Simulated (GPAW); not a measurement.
# F K-edge XANES of ScF3 (R-3c)

What does one-electron theory with a core hole give for the F K edge of ScF3 (R-3c)?

Method: X-ray absorption from dipole matrix elements to empty bands, plane-wave PAW LDA, in GPAW 26.7.0.

### 1. Set-up

The structure is trigonal, space group R-3c (No. 167). Conventional cell: a = 5.244 Å, b = 5.244 Å, c = 14.109 Å, α = 90.00°, β = 90.00°, γ = 120.00°. Nearest to Sc lie 6 F at 1.99 Å. Nearest to F lie 2 Sc at 1.99 Å. Farther neighbours and most contacts between anions are not listed.

As a file:

```
Sc F
1.0
     2.62222    1.51394    4.70307
    -2.62222    1.51394    4.70307
     0.00000   -3.02788    4.70307
Sc F
2 6
Direct
  0.00000 0.00000 0.00000
  0.50000 0.50000 0.50000
  0.25000 0.85230 0.64770
  0.85230 0.64770 0.25000
  0.64770 0.25000 0.85230
  0.75000 0.14770 0.35230
  0.14770 0.35230 0.75000
  0.35230 0.75000 0.14770
```

### 2. The field without a hole

A plain self-consistent run shows whether there is a gap, which decides the set-up of the core-hole run.

File scf.py:

```python
import numpy as np
from ase import Atoms
from ase.parallel import parprint, paropen
from gpaw import GPAW, PW, FermiDirac, Mixer, MixerDif, setup_paths
from gpaw.test import gen
setup_paths.insert(0, '.')
gen('F', name='nch1s', xcname='LDA', corehole=(1, 0, 0), write_xml=True)
from gpaw.mpi import world
world.barrier()

atoms = Atoms('Sc2F6',
    cell=[[2.62222037, 1.51393964, 4.70307],
     [-2.62222037, 1.51393964, 4.70307],
     [0, -3.02787928, 4.70307]],
    scaled_positions=[[0, 0, 0],
     [0.5, 0.5, 0.5],
     [0.25, 0.8523, 0.6477],
     [0.8523, 0.6477, 0.25],
     [0.6477, 0.25, 0.8523],
     [0.75, 0.1477, 0.3523],
     [0.1477, 0.3523, 0.75],
     [0.3523, 0.75, 0.1477]],
    pbc=True)
atoms.calc = calc = GPAW(legacy_gpaw=True, mode=PW(500, force_complex_dtype=True), xc='LDA', setups={2: 'nch1s'},
    kpts={'size': (6, 6, 6), 'gamma': True}, occupations=FermiDirac(0.05),
    charge=0, mixer=Mixer(0.1, 5, 50), maxiter=150,
    convergence={'density': 0.0001, 'eigenstates': 1e-6}, txt='scf.txt')
energy = atoms.get_potential_energy() + calc.get_reference_energy()
ef = calc.get_fermi_level()
out = dict(energy=energy, fermi=ef, forces=atoms.get_forces().tolist())
parprint(f'all-electron energy {energy:.4f} eV, Fermi level {ef:.4f} eV')
ev = np.array([[calc.get_eigenvalues(k, s) for k in range(len(calc.get_ibz_k_points()))] for s in range(calc.get_number_of_spins())])
out['homo'], out['lumo'], out['counts'] = ev[ev < ef].max(), ev[ev > ef].min(), sorted(set((ev < ef).sum((0, 2)).tolist()))
out['filled'] = (ev[:, 0] < ef).sum(1).tolist()
import json
with paropen('out.json', 'w') as f:
    json.dump(out, f)
```

Launch:

```
$ OMP_NUM_THREADS=1 mpirun -n 4 gpaw python scf.py
```

Numbers of over 12 decimals in the logs are rounded to 6 here.

What it wrote:

```text
Input parameters:
  convergence: {density: 0.0001,
                eigenstates: 1e-06}
  kpts: {gamma: True,
         size: (6, 6, 6)}
  maxiter: 150
  mixer: {backend: pulay,
          beta: 0.1,
          method: separate,
          nmaxold: 5,
          weight: 50}
  mode: {ecut: 500.0,
         force_complex_dtype: True,
         name: pw}
  occupations: {fixmagmom: False,
                name: fermi-dirac,
                width: 0.05}
  setups: {2: nch1s}

Initialize ...

[... PAW data sets ...]

Reference energy: -57677.009174  # eV

Spin-paired calculation

[... convergence settings ...]
Symmetries present (total): 1
  [... symmetry matrices ...]

216 k-points: 6 x 6 x 6 Monkhorst-Pack grid + [1/12,1/12,1/12]
112 k-points in the irreducible part of the Brillouin zone
       k-points in crystal coordinates                weights
   0:     0.00000000    0.00000000    0.00000000          1/216
   1:     0.00000000    0.00000000    0.16666667          2/216
   2:     0.00000000    0.00000000    0.33333333          2/216
   3:     0.00000000    0.00000000    0.50000000          1/216
   4:     0.00000000    0.16666667   -0.33333333          2/216
   5:     0.00000000    0.16666667   -0.16666667          2/216
   6:     0.00000000    0.16666667    0.00000000          2/216
   7:     0.00000000    0.16666667    0.16666667          2/216
   8:     0.00000000    0.16666667    0.33333333          2/216
   9:     0.00000000    0.16666667    0.50000000          2/216
          ...
 111:     0.50000000    0.50000000    0.50000000          1/216

Wave functions: Plane wave expansion
  Cutoff energy: 500.000 eV
  Number of coefficients (min, max): 2828, 2892
  Pulay-stress correction: 0.000000 eV/Ang^3 (de/decut=0.000000)
  Using FFTW library
  Wavefunction extrapolation:
    Improved wavefunction reuse through dual PAW basis

Occupation numbers: Fermi-Dirac:
  width: 0.0500  # eV

Eigensolver
   Davidson(niter=2)

Densities:
  Coarse grid: 30*30*30 grid
  Fine grid: 60*60*60 grid
  Total Charge: 0.000000

Density mixing:
  Method: separate
  Backend: pulay
  Linear mixing parameter: 0.1
  old densities: 5
  Width of damping distribution: 1.1
  Damping of long wavelength oscillations: 50

[... Hamiltonian set-up ...]
Number of atoms: 8
Number of atomic orbitals: 50
Number of bands in calculation: 43
Number of valence electrons: 64
Bands to converge: occupied

... initialized

Initializing position-dependent things.

Density initialized from atomic densities
Creating initial wave functions:
  43 bands from LCAO basis set

              F
        F     F
            Sc
          F     F
          F

            Sc

Atomic positions and initial magnetic moments

Positions:
   0 Sc     0.000000    0.000000    0.000000    ( 0.0000,  0.0000,  0.0000)
   1 Sc     0.000000    0.000000    7.054605    ( 0.0000,  0.0000,  0.0000)
   2 F     -1.579363   -0.292342    8.230373    ( 0.0000,  0.0000,  0.0000)
   3 F      0.536506    1.513940    8.230373    ( 0.0000,  0.0000,  0.0000)
   4 F      1.042857   -1.221598    8.230373    ( 0.0000,  0.0000,  0.0000)
   5 F      1.579363    0.292342    5.878838    ( 0.0000,  0.0000,  0.0000)
   6 F     -0.536506   -1.513940    5.878838    ( 0.0000,  0.0000,  0.0000)
   7 F     -1.042857    1.221598    5.878838    ( 0.0000,  0.0000,  0.0000)

Unit cell:
           periodic     x           y           z      points  spacing
  1. axis:    yes    2.622220    1.513940    4.703070    30     0.1441
  2. axis:    yes   -2.622220    1.513940    4.703070    30     0.1441
  3. axis:    yes    0.000000   -3.027879    4.703070    30     0.1441

  Lengths:   5.593471   5.593471   5.593471
  Angles:   55.912885  55.912885  55.912885

Effective grid spacing dv^(1/3) = 0.1607

iter:   1   -59.212416
iter:   2   -57.462618   -0.66  -1.16
iter:   3   -55.475670   -0.46  -1.25
iter:   4   -55.511235   -1.07  -1.51
iter:   5   -55.521578   -1.76  -1.66
iter:   6   -55.500839c  -1.79  -2.35
iter:   7   -55.501182c  -2.61  -2.64
iter:   8   -55.499035c  -3.35  -2.65
iter:   9   -55.499254c  -4.01  -2.77
iter:  10   -55.499223c  -4.83  -3.34
iter:  11   -55.499092c  -4.12  -3.37
iter:  12   -55.499009c  -5.20  -3.45
iter:  13   -55.499010c  -5.84  -4.23c
iter:  14   -55.499009c  -6.74c -4.37c

Converged after 14 iterations.

Dipole moment: (-0.000004, -0.000007, 0.000014) |e|*Ang

Energy contributions relative to reference atoms: (reference = -57677.009174)

Kinetic:        +55.701070
Potential:      -63.456382
External:        +0.000000
XC:             -49.133307
Entropy (-ST):   -0.000000
Local:           +1.389609
SIC:             +0.000000
--------------------------
Free energy:    -55.499009
Extrapolated:   -55.499009

Showing only first 2 kpts
 Kpt  Band  Eigenvalues  Occupancy
  0    30     -1.82764    2.00000
  0    31     -1.82754    2.00000
  0    32      4.90359    0.00000
  0    33      4.90360    0.00000

  1    30     -1.84763    2.00000
  1    31     -1.82643    2.00000
  1    32      4.99437    0.00000
  1    33      5.00614    0.00000

Fermi level: 0.92130

Gap: 6.721 eV
Transition (v -> c):
  (s=0, k=27, n=31, [0.17, -0.17, -0.17]) -> (s=0, k=0, n=32, [0.00, 0.00, 0.00])
Direct/indirect transitions are different
Direct gap: 6.728 eV
Transition at: (s=0, k=19, n=31, [0.00, 0.50, 0.50])

Forces in eV/Ang:
  0 Sc    0.00001   -0.00000    0.00001
  1 Sc    0.00000    0.00000   -0.00001
  2 F     0.00917   -0.01573   -0.00007
  3 F    -0.01771   -0.00006   -0.00009
  4 F     0.00895    0.01573   -0.00007
  5 F    -0.00918    0.01573    0.00008
  6 F     0.01771    0.00007    0.00009
  7 F    -0.00889   -0.01563    0.00006
Scalar-relativistic atomic LDA calculation for F (Fluorine, Z=9)
Core hole in 1s state (1s occupation: 2.0)
300 radial gridpoints.
|------------------------------------------------|
|------------------------------------------------|
[... the atom generator's iteration count ...]

Energy contributions:
-------------------------
Kinetic:      +98.924702
XC:            -9.628727
Potential:   -188.480882
-------------------------
Total:        -99.184907

state      eigenvalue         ekin         rmax
-----------------------------------------------
1s^2.0 :   -24.213779    36.855229        0.115
2s^2.0 :    -1.089490     4.159703        0.767
2p^5.0 :    -0.415007     3.378968        0.703
-----------------------------------------------
(units: Bohr and Hartree)

Generating PAW setup
Kinetic energy of the core from tauc = 73.784289
Cutoffs:
rc(s)=1.200
rc(p)=1.200
rc(d)=1.200
rc(vbar)=1.080
rc(comp)=1.200
rc(nct)=1.200

Kinetic energy of the core states: 73.710458
Charge: 0.0
Core electrons: 2.0
Valence electrons: 7.0
Pseudo-core charge: 0.000387
Shape function alpha=6.944
Pseudo-electron charge 6.013308
state    eigenvalue         norm
--------------------------------
2s(2) :    -1.089490     1.062936
*s    :    -0.089490
2p(5) :    -0.415007     0.777410
*p    :     0.584993
*d    :     0.000000
--------------------------------

Diagonalizing with gridspacing h=0.050

state   all-electron     PAW
-------------------------------
2s:      -1.089490    -1.091166
2p:      -0.415007    -0.417133
*d:                    0.051257
*f:                    0.077758
-------------------------------
all-electron energy -57732.5082 eV, Fermi level 0.9213 eV
```

Wall time 66 s (4 MPI ranks of Intel Xeon Platinum 8488C (Sapphire Rapids), shared host); peak memory 0.31 GiB; 4.3 min of CPU time.

The mesh shows a gap of 6.72 eV, so the hole is first treated in a charged cell, without the excited electron.

### 3. Spectrum without a core hole, F atom 3

This cheap baseline ignores the attraction of the hole: it shows the absorber's empty states as they are in the ground state. The data set with a hole of occupation 0 only carries the core orbital.

The absorber has 2 Sc at 1.99 Å (bent, 149°, site symmetry 2).

File xas.py:

```python
import numpy as np
from ase import Atoms
from ase.parallel import parprint, paropen
from gpaw import GPAW, PW, FermiDirac, Mixer, MixerDif, setup_paths
from gpaw.test import gen
setup_paths.insert(0, '.')
gen('F', name='nch1s', xcname='LDA', corehole=(1, 0, 0), write_xml=True)
from gpaw.mpi import world
world.barrier()

atoms = Atoms('Sc2F6',
    cell=[[2.62222037, 1.51393964, 4.70307],
     [-2.62222037, 1.51393964, 4.70307],
     [0, -3.02787928, 4.70307]],
    scaled_positions=[[0, 0, 0],
     [0.5, 0.5, 0.5],
     [0.25, 0.8523, 0.6477],
     [0.8523, 0.6477, 0.25],
     [0.6477, 0.25, 0.8523],
     [0.75, 0.1477, 0.3523],
     [0.1477, 0.3523, 0.75],
     [0.3523, 0.75, 0.1477]],
    pbc=True)
atoms.calc = calc = GPAW(legacy_gpaw=True, mode=PW(500, force_complex_dtype=True), xc='LDA', setups={2: 'nch1s'},
    kpts={'size': (6, 6, 6), 'gamma': True}, occupations=FermiDirac(0.02),
    charge=0, mixer=Mixer(0.1, 5, 50), maxiter=150,
    convergence={'density': 0.0001, 'eigenstates': 1e-6}, txt='scf.txt')
energy = atoms.get_potential_energy() + calc.get_reference_energy()
ef = calc.get_fermi_level()
out = dict(energy=energy, fermi=ef, forces=atoms.get_forces().tolist())
parprint(f'all-electron energy {energy:.4f} eV, Fermi level {ef:.4f} eV')
ev = np.array([[calc.get_eigenvalues(k, s) for k in range(len(calc.get_ibz_k_points()))] for s in range(calc.get_number_of_spins())])
out['homo'], out['lumo'], out['counts'] = ev[ev < ef].max(), ev[ev > ef].min(), sorted(set((ev < ef).sum((0, 2)).tolist()))
out['filled'] = (ev[:, 0] < ef).sum(1).tolist()

from ase.units import Ha
from gpaw.xas import dipole_matrix_elements
nb = int(calc.get_number_of_electrons() / 2) + 80
top, nb = nb, nb + 8 + nb // 12
nscf = calc.fixed_density(kpts={'size': (5, 5, 5), 'gamma': True}, nbands=nb,
    convergence={'bands': top, 'eigenstates': 5e-3}, maxiter=60, txt='nscf.txt')
cell = atoms.cell.array
ops = [cell.T @ U.T @ np.linalg.inv(cell.T) for U in nscf.wfs.kd.symmetry.op_scc]
filled = [32]  # bands filled in the ground state, by spin
E = np.arange(-25, 34, 0.1)
fwhm = np.interp(E, [4, 25], [0.9, 3.5])
Y, X, zero, highest = 0, 0, 1e9, 1e9
for spin in range(nscf.get_number_of_spins()):
    wfs = nscf.wfs
    mine = wfs.bd.get_slice()  # this rank's bands
    A = dipole_matrix_elements(wfs.setups[2])
    eps = np.zeros((wfs.kd.nibzkpts, nb))
    d = np.zeros((3, A.shape[1], wfs.kd.nibzkpts, nb), complex)
    for kpt in wfs.kpt_u:
        if kpt.s == spin and 2 in kpt.P_ani:
            eps[kpt.k, mine] = kpt.eps_n * Ha
            d[:, :, kpt.k, mine] = (kpt.weight * wfs.nspins / 2) ** 0.5 * np.inner(A, kpt.P_ani[2])
    world.sum(eps)
    world.sum(d)
    T = np.einsum('amkn,bmkn->abkn', d, d.conj()).real
    T = sum(np.einsum('ai,ijkn,bj->abkn', R, T, R) for R in ops) / len(ops)
    empty = np.ones_like(eps, bool) & (np.arange(nb) >= filled[spin])
    zero, highest = min(zero, eps[empty].min()), min(highest, eps[:, top - 1].min())
    lines = [(eps, T, empty)] if spin == 0 else lines + [(eps, T, empty)]
for eps, T, empty in lines:
    f = np.einsum('aakn->akn', T).reshape(3, -1)
    x = eps.ravel() - zero
    w = np.interp(x, E, fwhm) / 2.35482
    g = np.exp(-0.5 * ((E[:, None] - x) / w) ** 2) / (w * (2 * np.pi) ** 0.5)
    Y = Y + (f * empty.ravel()) @ g.T
    X = X + (f * ~empty.ravel()) @ g.T
out.update(E=E.round(2).tolist(), xas=Y.tolist(), xes=X.tolist(), zero=zero, valid=highest - zero, nk=len(eps), nb=nb)
for i in range(0, len(E), 10):
    parprint(f'{E[i]:7.2f}', *(f'{v:10.3e}' for v in Y[:, i]))
import json
with paropen('out.json', 'w') as f:
    json.dump(out, f)
```

Launch:

```
$ OMP_NUM_THREADS=1 mpirun -n 4 gpaw python xas.py
```

What it wrote:

```text
Input parameters:
  convergence: {density: 0.0001,
                eigenstates: 1e-06}
  kpts: {gamma: True,
         size: (6, 6, 6)}
  maxiter: 150
  mixer: {backend: pulay,
          beta: 0.1,
          method: separate,
          nmaxold: 5,
          weight: 50}
  mode: {ecut: 500.0,
         force_complex_dtype: True,
         name: pw}
  occupations: {fixmagmom: False,
                name: fermi-dirac,
[...]
*p    :     0.584993
*d    :     0.000000
--------------------------------

Diagonalizing with gridspacing h=0.050

state   all-electron     PAW
-------------------------------
2s:      -1.089490    -1.091166
2p:      -0.415007    -0.417133
*d:                    0.051257
*f:                    0.077758
-------------------------------
all-electron energy -57732.5082 eV, Fermi level 0.9213 eV
[...]
32.00  5.584e-05  4.629e-05  5.177e-05
  33.00  5.293e-05  4.647e-05  5.893e-05
[key lines of the parts left out:]
Converged after 14 iterations.
Dipole moment: (-0.000004, -0.000008, 0.000015) |e|*Ang
Free energy:    -55.499009
Fermi level: 0.92130
```

Run time: 2.2 min. Hardware: 4 MPI ranks; peak memory 0.52 GiB; 8.7 min of CPU time.

The F K spectrum, F atom 3, no core hole (energy from the lowest empty level; intensity scaled to a mean of 1 over the first 20 eV; polarised curves are means over the symmetry-equivalent atoms):

```
E (eV)  isotropic  ε ⊥ c  ε ∥ c
  -2.0       0.00   0.00   0.00
  -1.4       0.00   0.00   0.00
  -0.8       0.01   0.01   0.01
  -0.2       0.27   0.28   0.25
   0.4       1.55   1.62   1.40
   1.0       2.03   1.99   2.12
   1.6       0.64   0.58   0.76
   2.2       0.63   0.71   0.46
   2.8       1.05   1.08   1.01
   3.4       1.39   1.33   1.50
   4.0       1.66   1.60   1.79
   4.6       1.07   1.08   1.06
   5.2       0.66   0.67   0.64
   5.8       0.71   0.73   0.67
   6.4       0.85   0.84   0.85
   7.0       0.93   0.92   0.94
   7.6       0.93   0.95   0.91
   8.2       0.96   0.98   0.93
   8.8       1.17   1.16   1.17
   9.4       1.40   1.36   1.48
  10.0       1.38   1.31   1.54
  10.6       1.21   1.09   1.43
  11.2       1.17   1.04   1.42
  11.8       1.27   1.17   1.47
  12.4       1.30   1.23   1.43
  13.0       1.19   1.17   1.25
  13.6       1.03   1.05   0.98
  14.2       0.88   0.95   0.74
  14.8       0.78   0.89   0.56
  15.4       0.75   0.88   0.48
  16.0       0.76   0.91   0.45
  16.6       0.76   0.92   0.45
  17.2       0.72   0.86   0.45
  17.8       0.65   0.75   0.45
  18.4       0.57   0.62   0.47
  19.0       0.53   0.54   0.52
  19.6       0.54   0.50   0.61
  20.2       0.58   0.52   0.70
  20.8       0.65   0.57   0.79
  21.4       0.72   0.65   0.86
  22.0       0.78   0.73   0.89
  22.6       0.82   0.80   0.88
  23.2       0.83   0.82   0.85
  23.8       0.81   0.81   0.82
  24.4       0.77   0.76   0.80
  25.0       0.74   0.71   0.80
  25.6       0.72   0.67   0.80
  26.2       0.72   0.67   0.81
  26.8       0.73   0.70   0.81
  27.4       0.77   0.74   0.81
  28.0       0.80   0.80   0.82
  28.6       0.85   0.85   0.84
  29.2       0.90   0.91   0.87
  29.8       0.95   0.98   0.90
  30.4       1.01   1.04   0.95
  31.0       1.06   1.09   1.01
  31.6       1.11   1.12   1.08
```

Main maxima below 24 eV (height): 0.8 eV (2.17), 4.0 eV (1.66), 9.7 eV (1.43), 12.2 eV (1.30) and 23.0 eV (0.83). A K edge sees empty p states; the first features are F p mixed into the empty d states of the Sc neighbours, and the broad ones above probably into the cations' higher empty bands.

The same matrix elements for filled bands give the F K emission of F atom 3 (ground-state approximation; energy from the lowest empty level, largest value 1):

```
E (eV)  emission
-24.00      0.00
-23.25      0.00
-22.50      0.00
-21.75      0.00
-21.00      0.00
-20.25      0.00
-19.50      0.00
-18.75      0.00
-18.00      0.00
-17.25      0.00
-16.50      0.00
-15.75      0.00
-15.00      0.00
-14.25      0.00
-13.50      0.00
-12.75      0.00
-12.00      0.00
-11.25      0.00
-10.50      0.01
 -9.75      0.22
 -9.00      0.56
 -8.25      0.72
 -7.50      0.88
 -6.75      0.72
 -6.00      0.04
 -5.25      0.00
 -4.50      0.00
 -3.75      0.00
 -3.00      0.00
 -2.25      0.00
 -1.50      0.00
 -0.75      0.00
  0.00      0.00
  0.75      0.00
  1.50      0.00
  2.25      0.00
  3.00      0.00
```

Emission maxima: -7.2 eV (1.00).

### 4. Reference energy of the cell

The photon energy needs a difference of total energies, so the cell and mesh of the coming hole run are first run without a hole.

This run holds the same structure in another cell (a 5.593 → 5.244 Å, b 5.593 → 5.244 Å, α 55.9 → 118.0°, β 55.9 → 118.0°, γ 55.9 → 60.0°).

Changes to scf.py since step 2:

```diff
@@ -11,4 +11,4 @@
 atoms = Atoms('Sc2F6',
-    cell=[[2.62222037, 1.51393964, 4.70307],
-     [-2.62222037, 1.51393964, 4.70307],
+    cell=[[2.62222037, 4.54181892, 0],
+     [-2.62222037, 4.54181892, 0],
      [0, -3.02787928, 4.70307]],
@@ -16,11 +16,11 @@
      [0.5, 0.5, 0.5],
-     [0.25, 0.8523, 0.6477],
-     [0.8523, 0.6477, 0.25],
-     [0.6477, 0.25, 0.8523],
-     [0.75, 0.1477, 0.3523],
-     [0.1477, 0.3523, 0.75],
-     [0.3523, 0.75, 0.1477]],
+     [0.25, 0.8523, 0.75],
+     [0.8523, 0.6477, 0.75],
+     [0.6477, 0.25, 0.75],
+     [0.75, 0.1477, 0.25],
+     [0.1477, 0.3523, 0.25],
+     [0.3523, 0.75, 0.25]],
     pbc=True)
 atoms.calc = calc = GPAW(legacy_gpaw=True, mode=PW(500, force_complex_dtype=True), xc='LDA', setups={2: 'nch1s'},
-    kpts={'size': (6, 6, 6), 'gamma': True}, occupations=FermiDirac(0.05),
+    kpts={'size': (4, 4, 4), 'gamma': True}, occupations=FermiDirac(0.02),
     charge=0, mixer=Mixer(0.1, 5, 50), maxiter=150,
```

Launch:

```
$ OMP_NUM_THREADS=1 mpirun -n 4 gpaw python scf.py
```

What it wrote:

```text
Input parameters:
  convergence: {density: 0.0001,
                eigenstates: 1e-06}
  kpts: {gamma: True,
         size: (4, 4, 4)}
  maxiter: 150
  mixer: {backend: pulay,
          beta: 0.1,
          method: separate,
          nmaxold: 5,
          weight: 50}
  mode: {ecut: 500.0,
         force_complex_dtype: True,
         name: pw}
  occupations: {fixmagmom: False,
                name: fermi-dirac,
[...]
--------------------------------
2s(2) :    -1.089490     1.062936
*s    :    -0.089490
2p(5) :    -0.415007     0.777410
*p    :     0.584993
*d    :     0.000000
--------------------------------

Diagonalizing with gridspacing h=0.050

state   all-electron     PAW
-------------------------------
2s:      -1.089490    -1.091166
2p:      -0.415007    -0.417133
*d:                    0.051257
*f:                    0.077758
-------------------------------
all-electron energy -57732.5042 eV, Fermi level 0.9205 eV
[key lines of the parts left out:]
Converged after 13 iterations.
Dipole moment: (0.000006, 0.000009, -0.000012) |e|*Ang
Free energy:    -55.495014
Fermi level: 0.92049
```

The job ended after 20 s (4 MPI ranks; peak memory 0.25 GiB; 80 s of CPU time).

Reference energy: -57732.504 eV with the cores included.

(Continued in part 2 of 3.)

[Banner, clock and machine lines of the logs are left out without a mark of their own.]

[Logs are printed without paths, hosts, clocks, repeated set-up lines and the standing remarks that a program may print on its own settings, such as how far it seeks lower states.]

[Hosts, paths, dates, database ids (printed as entryN), source tags and the programs' standing remarks are cut or masked in the printed files.]

[Lists of maxima count a maximum above −3 eV only where it reaches 4 % of the highest in the window and stands out from its surroundings by 2 % of it (1.5 % where it reaches 55 %); shoulders and weaker maxima are passed over, and of the rest the first, up to two pre-edge ones and the few strongest are named.]
